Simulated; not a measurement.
# SiC/GaN/TiB2: a contact from a semiconductor to a metal, part 3 of 5

Aim: where the metal's Fermi level sits in the semiconductor's gap in SiC/GaN/TiB2, and what the stack passes. The semiconductor is SiC zinc blende(111), undoped, with its far face capped by hydrogen, and the metal is TiB2 AlB2(0001), with GaN zinc blende(111) between them (whole bilayers). After relaxation the nearest pair at the metal is Ti–Ga at 2.99 Å, at a slant. The common net has a side of 3.097 Å, which strains the semiconductor by +0.0 %, the layer between by -3.7 % and the metal by +2.2 %, against typed lattice constants near PBE's. The first steps treat the bulk crystals alone.

PBE DFT, plane waves, PAW files (the session's first sound run).

So far. Step 4 (Relaxation): The largest force component on a free atom ends at 0.036 eV/Å. At one or more of this run's solves the program warned of density in the dipole ramp over its bound, where dipole, forces and levels can be off.

### Step 5. T(E) from the semiconductor into the metal, atomic planes in the barrier 4, gap between the electrodes 7.71 Å

This step: PBE DFT, plane waves, PAW files; ballistic transmission by layer matching between semi-infinite leads.

System of this step: SiC/GaN/TiB2. The cell holds 37 atoms: 7 C, 7 Si, 2 N, 2 Ga, 6 Ti, 12 B and 1 H. Its edges and angles: a = 3.097 Å, b = 3.097 Å, c = 56.080 Å, α = 90.0°, β = 90.0°, γ = 120.0°. Regions: left electrode, 14 atoms (7 C and 7 Si); barrier, 4 atoms (2 N and 2 Ga); right electrode, 18 atoms (6 Ti and 12 B). Vacuum lies along c.

The semiconductor is one lead and the metal the other. The lead's open channels mark its band edges against the Fermi level.

Input file input.yaml:

```yaml
crystal:
  lattice:
    - [3.097, 0.0, 0.0]
    - [-1.5485, 2.6820806755, 0.0]
    - [0.0, 0.0, 56.0797218926]
  atoms:
    - { symbol: C, position: [0.66666667, 0.33333333, 0.1444372355] }
    - { symbol: Si, position: [0.0, 0.0, 0.1557088559] }
    - { symbol: C, position: [0.0, 0.0, 0.1895279091] }
    - { symbol: Si, position: [0.33333333, 0.66666667, 0.2007995294] }
    - { symbol: C, position: [0.33333333, 0.66666667, 0.2346185826] }
    - { symbol: Si, position: [0.66666667, 0.33333333, 0.2458902029] }
    - { symbol: C, position: [0.66666667, 0.33333333, 0.2797092561] }
    - { symbol: Si, position: [0.0, 0.0, 0.2909808765] }
    - { symbol: C, position: [0.0, 0.0, 0.3247999296] }
    - { symbol: Si, position: [0.33333333, 0.66666667, 0.33607155] }
    - { symbol: C, position: [0.33333333, 0.66666667, 0.3698906031] }
    - { symbol: Si, position: [0.66666667, 0.33333333, 0.3811622235] }
    - { symbol: C, position: [0.66666667, 0.33333333, 0.4152195764] }
    - { symbol: Si, position: [0.0, 0.0, 0.4259763108] }
    - { symbol: "N", position: [0.0, 0.0, 0.4577175377] }
    - { symbol: Ga, position: [0.33333333, 0.66666667, 0.4718173904] }
    - { symbol: "N", position: [0.33333333, 0.66666667, 0.5055949673] }
    - { symbol: Ga, position: [0.66666667, 0.33333333, 0.5206824594] }
    - { symbol: Ti, position: [0.0, 0.0, 0.5634044674] }
    - { symbol: B, position: [0.33333333, 0.66666667, 0.5901637674] }
    - { symbol: B, position: [0.66666667, 0.33333333, 0.5903849902] }
    - { symbol: Ti, position: [0.0, 0.0, 0.6189073086] }
    - { symbol: B, position: [0.33333333, 0.66666667, 0.6473817963] }
    - { symbol: B, position: [0.66666667, 0.33333333, 0.6473817963] }
    - { symbol: Ti, position: [0.0, 0.0, 0.6758562839] }
    - { symbol: B, position: [0.33333333, 0.66666667, 0.7043307716] }
    - { symbol: B, position: [0.66666667, 0.33333333, 0.7043307716] }
    - { symbol: Ti, position: [0.0, 0.0, 0.7328052593] }
    - { symbol: B, position: [0.33333333, 0.66666667, 0.761279747] }
    - { symbol: B, position: [0.66666667, 0.33333333, 0.761279747] }
    - { symbol: Ti, position: [0.0, 0.0, 0.7897542346] }
    - { symbol: B, position: [0.33333333, 0.66666667, 0.8182287223] }
    - { symbol: B, position: [0.66666667, 0.33333333, 0.8182287223] }
    - { symbol: Ti, position: [0.0, 0.0, 0.84670321] }
    - { symbol: B, position: [0.33333333, 0.66666667, 0.8751776977] }
    - { symbol: B, position: [0.66666667, 0.33333333, 0.8751776977] }
    - { symbol: H, position: [0.66666667, 0.33333333, 0.1248223023] }
kpoints:
  mp_grid: { grid: [12, 12, 1] }
scf:
  occupations: { method: fermi_dirac, width: 0.1 }
  max_iter: 150
hamiltonian:
  xc: pbe
efield:
  axis: 3
  dipole_correction: true
output:
  transmission:
    kmesh: [18, 18]
    e_range: [-2.5, 2.5]
    de: 0.05
    leads: [[5, 7], [27, 30]]
  dos: { projected: true, e_range: [-6, 5], de: 0.05 }
  write_potential: true
  write_density: true
  volumetric_format: npy
  elf: true
```

The run is started by

```
$ dft run input.yaml --threads 4 --pin off --max-ram 16384MiB --backend cpu --events-out ev --progress --plain --runs-dir out
```

Numbers of over 12 decimals in the logs are rounded to 6 here.

The program printed:

```text
[...]
Crystal: 37 atoms, lattice volume = 465.821 Å³
Basis set: ecut = 420 eV, 9043 PW (Γ)
Bands: 138, of which v1, the nominal top of the filled ones, is band 101 counted from 1 (100 counted from 0)
Symmetry: 6 space group operations
[...]
k-points: 19 of 144 (time reversal used)
[...]
SCF iter   1: F=—  HF=-31446.830334 eV  |F-HF|=—  |Δ(HF+E_count)|=         —  Δρ=6.97e-3  dr2=1.11e1  ethr=1.77e-3  p=-0.120 e·Å  D=-4.65e-2 V/Å  ΔV_dip=2.61 eV  dr2_dipole=6.16e0  V_vac-E_F(+/−)=5.95/3.34 eV  ⟨swp⟩=10.3  Hψ=14788  notcnv=0  defer=93
[...]
SCF iter  16: F=-31446.609349 eV  HF=-31446.609350 eV  |F-HF|=7.45e-8  |Δ(HF+E_count)|=   4.20e-8  Δρ=1.78e-6  dr2=6.70e-8  ethr=4.98e-11  p=-0.157 e·Å  D=-6.10e-2 V/Å  ΔV_dip=3.42 eV  dr2_dipole=2.06e-8  V_vac-E_F(+/−)=6.18/2.76 eV  ⟨swp⟩=22.1  Hψ=12893  notcnv=0
[...]
SCF 1 converged in 16 iterations: F = -31446.609349 eV  dr2 = 6.70e-8
[...]
transmission: 155 of 1517 steps passed
transmission: 311 of 1517 steps passed
[...]
transmission: 1517 of 1517 steps passed
WARN: The output density's exchange-correlation potential varies sharply where the density is thin. Do not read a vacuum level from v_tot or v_xc, or from such a field of the output density. On a cell that repeats whose density bears no net charge and no dipole along the vacuum's axis use v_es (v_loc + v_h of the components); under efield.dipole_correction with no amplitude use v_es + v_field, which holds any externa [...]
SCF converged after 16 iterations
Free energy (F): -31446.609349 eV
[...]
Internal energy: -31446.447675 eV  (E = F + TS)
E sigma→0 (E₀):  -31446.528512 eV
Entropy (-TS):   -0.161674 eV (-4.370 meV/atom)
Fermi energy:    8.456518 eV
Dipole field:    D = -0.060911 V/Å  (p = -0.156804 e·Å, saw-weighted, corrected)
Work function:   Φ+ = 6.1729 eV (in doubt: plateau slope 1.3e-2 eV/Å)   Φ− = 2.7584 eV
[...]
--- Band table (eV; the first three rows and the last of 19) ---
  k-point 0: bands = [... 97 lower, 8.4610, 8.4610, 8.5184, 8.5184, 8.8558, 8.9174, 8.9174, 9.1943, ... 33 higher]
  k-point 1: bands = [... 97 lower, 8.4194, 8.5022, 8.6434, 8.7360, 8.8851, 9.0429, 9.0894, 9.1565, ... 33 higher]
  k-point 2: bands = [... 97 lower, 7.9334, 7.9626, 8.1658, 8.8764, 9.0535, 9.1533, 9.2391, 9.4035, ... 33 higher]
  k-point 18: bands = [... 97 lower, 6.7609, 7.1506, 8.3219, 8.8025, 8.8026, 9.6372, 10.0904, 10.1330, ... 33 higher]
--- Transmission ---
  basis      : 73 plane waves across, 41 finite elements along
  points     : 37, standing for a mesh of 18 x 18
  energies   : 101 from -2.500000 to 2.500000 eV about the Fermi level, 0.050000 eV apart; the leads are filled to 0.000000 eV, and channels, transmission and decay are at 0.000000 eV
  crystal 0  : C1Si1, at the sites [5, 7], period 2.5287 Å, over 15.17 Å; its Hamiltonian steps by up to 91.1 meV: too much for a lead, lay more layers or, if its atoms are ordered, name the step of that order
    offset         : up to 0.0000 Å between an atom of the period and one for which it stands
    channels       : 2.777778e-2 a spin
    conductance    : none, the energies end too early or step too widely for 300 K: set another output.transmission.e_range or a lower de, or, where they end at an eighth of basis.ecutwfc, a higher one
    slowest decay  : 0.0798 /Å at (0.4444, 0.0556)
  crystal 1  : Ti1B2, at the sites [27, 30], period 3.1937 Å, over 15.97 Å; its Hamiltonian steps by up to 112.8 meV: too much for a lead, lay more layers or, if its atoms are ordered, name the step of that order
[...]
channels       : 1.944444e-1 a spin
[...]
slowest decay  : 0.0083 /Å at (0.3889, 0.1667)
  junction   : crystal 0 to crystal 1, 16.95 to 39.60 Å
    transmission   : 0.000000e0 a spin
[...]
```

The job ended after 3.2 min (4 threads of Arm Neoverse V2, shared host; peak memory 2.5 GiB).

This step gave:

```
free energy                                         : -31446.6093 eV
Fermi energy                                        : 8.457 eV
level to which the leads are filled                 : 0 eV from the Fermi level
transmission at the Fermi level (a spin, zone mean) : 0
channels of the lower lead                          : 0.02778
channels of the upper lead                          : 0.1944
potential step in the lower lead                    : 91.1 meV
potential step in the upper lead                    : 112.8 meV
```

One spin. The transmission, zone mean by energy, zero at the Fermi level:

```
energy (eV)  transmission, zone mean
      -2.50                   0.0133
      -2.35                   0.0103
      -2.25                  0.00859
      -2.10                  0.00735
      -1.95                  0.00762
      -1.80                   0.0122
      -1.70                   0.0189
      -1.65                   0.0226
      -1.55                  0.00434
      -1.40                        0
      -1.30                        0
      -1.15                        0
      -1.00                        0
      -0.90                        0
      -0.75                        0
      -0.60                        0
      -0.45                        0
      -0.35                        0
      -0.20                        0
      -0.05                        0
       0.00                        0
       0.05                        0
       0.20                        0
       0.35                        0
       0.45                        0
       0.60                  0.00120
       0.75                  0.00272
       0.90                   8.0e-4
       1.00                  0.00858
       1.15                  0.00410
       1.30                   0.0112
       1.40                  0.00708
       1.55                   0.0150
       1.70                   0.0205
       1.80                   0.0210
       1.95                   0.0332
       2.10                   0.0429
       2.25                   0.0528
       2.35                   0.0708
       2.50                   0.0865
```

One spin. Table of open channels, zone mean by energy, zero at the Fermi level:

```
energy (eV)  lower lead  upper lead
     -2.400       0.861       0.883
     -2.200       0.620       0.790
     -2.000       0.435       0.781
     -1.800       0.287       0.725
     -1.600       0.120       0.744
     -1.400           0       0.880
     -1.200           0       0.843
     -1.000           0       0.731
     -0.800           0       0.676
     -0.600           0       0.639
     -0.400           0       0.299
     -0.200           0       0.269
      0.000      0.0278       0.194
      0.200      0.0648       0.472
      0.400       0.120       0.694
      0.600       0.176       0.830
      0.800       0.213       0.960
      1.000       0.306        1.03
      1.200       0.343        1.20
      1.400       0.361        1.41
      1.600       0.472        1.54
      1.800       0.528        1.64
      2.000       0.602        1.85
      2.200       0.639        2.05
      2.400       0.843        1.98
```

Projected DOS an atom over height of the atomic layer and energy from the Fermi level. Layers: H C Si C Si C Si C Si C Si C Si C Si N Ga N Ga Ti B2 Ti B2 Ti B2 Ti B2 Ti B2 Ti B2; projections on atoms miss part of the total, and the computed bands can run out at the top of the range; a column is the mean of 2 neighbouring layers, the last of those left over.

Values in states/eV, 22 rows by 16 columns, each cell a mean:
```
0.15 0.32 0.24 0.23 0.25 0.24 0.25 0.23 0.32 0.30 0.33 0.40 0.40 0.44 0.41 0.19
0.18 0.33 0.26 0.30 0.31 0.33 0.34 0.28 0.27 0.41 0.43 0.52 0.53 0.51 0.39 0.14
0.20 0.34 0.34 0.31 0.29 0.30 0.37 0.36 0.39 0.74 0.67 0.57 0.53 0.62 0.51 0.12
0.17 0.27 0.32 0.38 0.38 0.33 0.33 0.30 0.35 1.12 0.91 0.69 0.77 0.73 1.30 0.18
0.15 0.17 0.16 0.14 0.17 0.21 0.20 0.30 0.21 1.02 1.54 1.42 1.45 1.52 1.51 0.24
0.09 0.11 0.14 0.14 0.12 0.13 0.13 0.17 0.10 0.74 1.06 1.35 1.24 1.23 1.06 0.25
0.02 0.07 0.09 0.08 0.11 0.13 0.12 0.11 0.04 0.66 0.70 0.79 0.89 0.79 0.58 0.15
0.02 0.07 0.10 0.09 0.08 0.08 0.09 0.08 0.04 0.78 0.54 0.56 0.54 0.54 0.40 0.12
0.01 0.02 0.04 0.06 0.06 0.07 0.06 0.05 0.11 1.20 0.37 0.42 0.39 0.31 0.23 0.09
0.00 0.01 0.01 0.02 0.03 0.04 0.05 0.04 0.05 0.62 0.24 0.21 0.19 0.20 0.26 0.22
0.00 0.00 0.00 0.00 0.00 0.00 0.00 0.00 0.01 0.36 0.20 0.19 0.19 0.23 0.45 0.76
0.00 0.00 0.00 0.00 0.00 0.00 0.00 0.00 0.03 0.47 0.32 0.27 0.30 0.29 0.25 0.30
0.02 0.01 0.01 0.00 0.00 0.00 0.01 0.03 0.24 0.84 0.44 0.39 0.37 0.40 0.40 0.59
0.17 0.13 0.13 0.12 0.10 0.06 0.04 0.08 0.60 0.85 0.44 0.39 0.38 0.37 0.41 0.33
0.24 0.29 0.33 0.34 0.31 0.23 0.16 0.11 0.41 0.31 0.41 0.44 0.44 0.47 0.53 0.50
0.35 0.53 0.56 0.53 0.49 0.45 0.35 0.26 0.46 0.30 0.63 0.70 0.69 0.68 0.53 0.33
0.33 0.57 0.52 0.47 0.51 0.55 0.50 0.44 0.36 0.26 0.49 0.54 0.55 0.52 0.49 0.40
0.32 0.64 0.48 0.56 0.54 0.54 0.61 0.57 0.48 0.25 0.42 0.44 0.43 0.43 0.43 0.33
0.33 0.61 0.53 0.57 0.56 0.51 0.53 0.60 0.60 0.29 0.42 0.39 0.39 0.39 0.36 0.21
0.32 0.48 0.53 0.49 0.51 0.55 0.52 0.55 0.49 0.24 0.34 0.35 0.34 0.34 0.31 0.17
0.34 0.36 0.42 0.37 0.38 0.45 0.46 0.51 0.26 0.15 0.29 0.29 0.30 0.28 0.28 0.26
0.39 0.32 0.35 0.38 0.39 0.33 0.37 0.51 0.27 0.18 0.22 0.21 0.21 0.22 0.22 0.28
```
Columns: height of the atomic layer (Å) from 7.55 to 49.1 (not evenly spaced); rows upwards: energy from the Fermi level (eV) from -6 to 5.

ELF in the ca plane at fractional y = 0.333, with atoms of C and Si and Ga and B and H within 0.2 Å of it. It is the smooth field of the valence electrons, not physical close to the nuclei.

Ten even steps from '0' (0.02) to '9' (0.91), each cell a mean:
```
45531146864467899611233211123222246411246777
01100024322798558620000000011100136743466225
00000022132897116620000000001101036754574004
11110134432798668620001000011100136742466336
46531247874456898511233211123322246311146776
89963356875113576323564211246642232111124665
99963356774101343234675221357752111012213554
79853357875223677423564211246532233111125675
```
Columns run along c (16.0 Å, from fractional 0.32 to 0.61 of the cell), rows up along a (3.1 Å). Atoms in or near the plane, at fractional coordinates: Si at (0.38, 0.67), C at (0.42, 0.67), Ga at (0.52, 0.67), B at (0.59, 0.67).

Electrostatic potential energy in the ca plane at fractional y = 0.333, with atoms of C and Si and Ga and B and H within 0.2 Å of it. With pseudopotentials it is smooth inside the atoms' cores, unlike the true potential.

Values in eV, 5 rows by 16 columns, each cell a mean:
```
 -2  -4   9   9   7   9  -6  -5   9   7  -5   0   7  -1  -5   6
-20 -21  10  10   9   8 -12 -10   9   9 -26 -14   9 -16 -24   9
 -2  -5   9   9   7   9  -6  -5   9   7  -6  -1   7  -2  -6   7
  8   0   6   4   1   9   7   7   6  -2   5   5  -2   5   5  -2
  8   0   6   4   1   9   7   8   6  -2   5   5  -3   5   5  -2
```
Columns run along c (16.0 Å, from fractional 0.40 to 0.68 of the cell; values clipped at the 3rd and 97th percentile), rows up along a (3.1 Å). Atoms in or near the plane, at fractional coordinates: C at (0.42, 0.67), Ga at (0.52, 0.67), B at (0.59, 0.67), B at (0.65, 0.67).

Valence density in the ca plane at fractional y = 0.333, with atoms of C and Si and Ga and B and H within 0.2 Å of it. It is the smooth field of the valence electrons, not physical close to the nuclei.

Values in e/Å³, 5 rows by 16 columns, each cell a mean:
```
 1  1  0  0  0  0  2  1  0  0  1  0  0  0  1  0
 1  1  0  0  0  0 11  9  0  0  1  1  0  1  1  0
 1  1  0  0  0  0  2  1  0  0  1  0  0  0  1  0
 0  0  0  1  0  0  0  0  0  0  0  0  0  0  0  0
 0  0  0  1  0  0  0  0  0  0  0  0  0  0  0  0
```
Columns run along c (16.0 Å, from fractional 0.40 to 0.68 of the cell), rows up along a (3.1 Å). Atoms in or near the plane, at fractional coordinates: C at (0.42, 0.67), Ga at (0.52, 0.67), B at (0.59, 0.67), B at (0.65, 0.67).

The semiconductor's channels close between -1.55 and -0.10 eV. In the worse lead the potential repeats within 113 meV, which the program flags as too much for a lead, so the metal lead, which has this step, is on the short side. At one or more of this run's solves the program warned of density in the dipole ramp over its bound, where dipole, forces and levels can be off.

[end of part 3 of 5]

[Logs are printed without paths, hosts, clocks, repeated set-up lines and the standing remarks that a program may print on its own settings, such as how far it seeks lower states.]

[Hosts, paths, dates, database ids (printed as entryN), source tags and the programs' standing remarks are cut or masked in the printed files.]
